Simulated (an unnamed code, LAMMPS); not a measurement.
# What went wrong? amorphous polycarbonate of ethylene (as short chains C26O24H38) at 300 K (176 atoms)

Program: the unnamed code. The cell: 52 C, 48 O and 76 H.

input.yaml

```yaml
crystal:
  lattice:
    - [11.94603, 0.0, 0.0]
    - [0.0, 11.94603, 0.0]
    - [0.0, 0.0, 11.94603]
  atoms:
    - { symbol: C, position: [0.78246, 0.64305, 0.72116] }
    - { symbol: O, position: [0.79317, 0.70789, 0.82032] }
    - { symbol: C, position: [0.87501, 0.67196, 0.89345] }
    - { symbol: O, position: [0.93547, 0.59366, 0.8762] }
    - { symbol: O, position: [0.88545, 0.75181, 0.97369] }
    - { symbol: C, position: [0.98637, 0.7449, 0.03762] }
    - { symbol: C, position: [0.95748, 0.68523, 0.15008] }
    - { symbol: O, position: [0.88321, 0.75495, 0.21971] }
    - { symbol: C, position: [0.77526, 0.73031, 0.22954] }
    - { symbol: O, position: [0.71078, 0.75947, 0.30494] }
    - { symbol: O, position: [0.74762, 0.65671, 0.14797] }
    - { symbol: C, position: [0.63069, 0.61747, 0.14463] }
    - { symbol: C, position: [0.6224, 0.49717, 0.10432] }
    - { symbol: O, position: [0.65266, 0.5011, 0.99083] }
    - { symbol: C, position: [0.66906, 0.39686, 0.95516] }
    - { symbol: O, position: [0.6495, 0.31314, 0.00932] }
    - { symbol: O, position: [0.70899, 0.39948, 0.84801] }
    - { symbol: C, position: [0.74055, 0.28826, 0.81198] }
    [... 152 atom lines left out ...]
    - { symbol: H, position: [0.10629, 0.58443, 0.62236] }
    - { symbol: H, position: [0.05183, 0.74193, 0.50484] }
    - { symbol: H, position: [0.16253, 0.6561, 0.45117] }
    - { symbol: H, position: [0.23976, 0.8221, 0.42662] }
    - { symbol: H, position: [0.17786, 0.89743, 0.53781] }
    - { symbol: H, position: [0.30166, 0.81062, 0.55637] }
kpoints:
  mp_grid: { grid: [2, 1, 1] }
hamiltonian:
  xc: hse06
  dispersion: d3bj
scf:
  occupations: { method: gaussian, width: 0.05 }
  eigensolver: { kind: { support_functions: { accuracy: low } } }
  max_iter: 100
output:
  forces: true
```

Command:

```console
> dft run input.yaml --threads 8 --pin off --max-ram 15872MiB --backend cpu --events-out ev --progress --plain --runs-dir out
```

The program printed:

```text
Error: scf.eigensolver.kind.support_functions with hamiltonian.xc: <hybrid> without kpoints.mp_grid.grid: [1, 1, 1] (or any other sampling of one point, a kspacing among them) — on support functions exact exchange is summed at the zone centre alone; use one point without a shift, or scf.eigensolver.kind: auto
```

The job ended after 0.03 s (8 threads of Intel Xeon Platinum 8488C (Sapphire Rapids), shared host; peak memory 0.039 GiB).

Q: Name the fault and the fix.

A hybrid on a k-mesh with support functions: hamiltonian.xc = "hse06", kpoints.mp_grid.grid = [2, 1, 1] and support_functions.accuracy = "low".

The fix is to run the hybrid at Γ alone.

The program refused it before any cycle.

[Logs are printed without paths, hosts, clocks, repeated set-up lines and the standing remarks that a program may print on its own settings, such as how far it seeks lower states.]

[Hosts, paths, dates, database ids (printed as entryN), source tags and the programs' standing remarks are cut or masked in the printed files.]
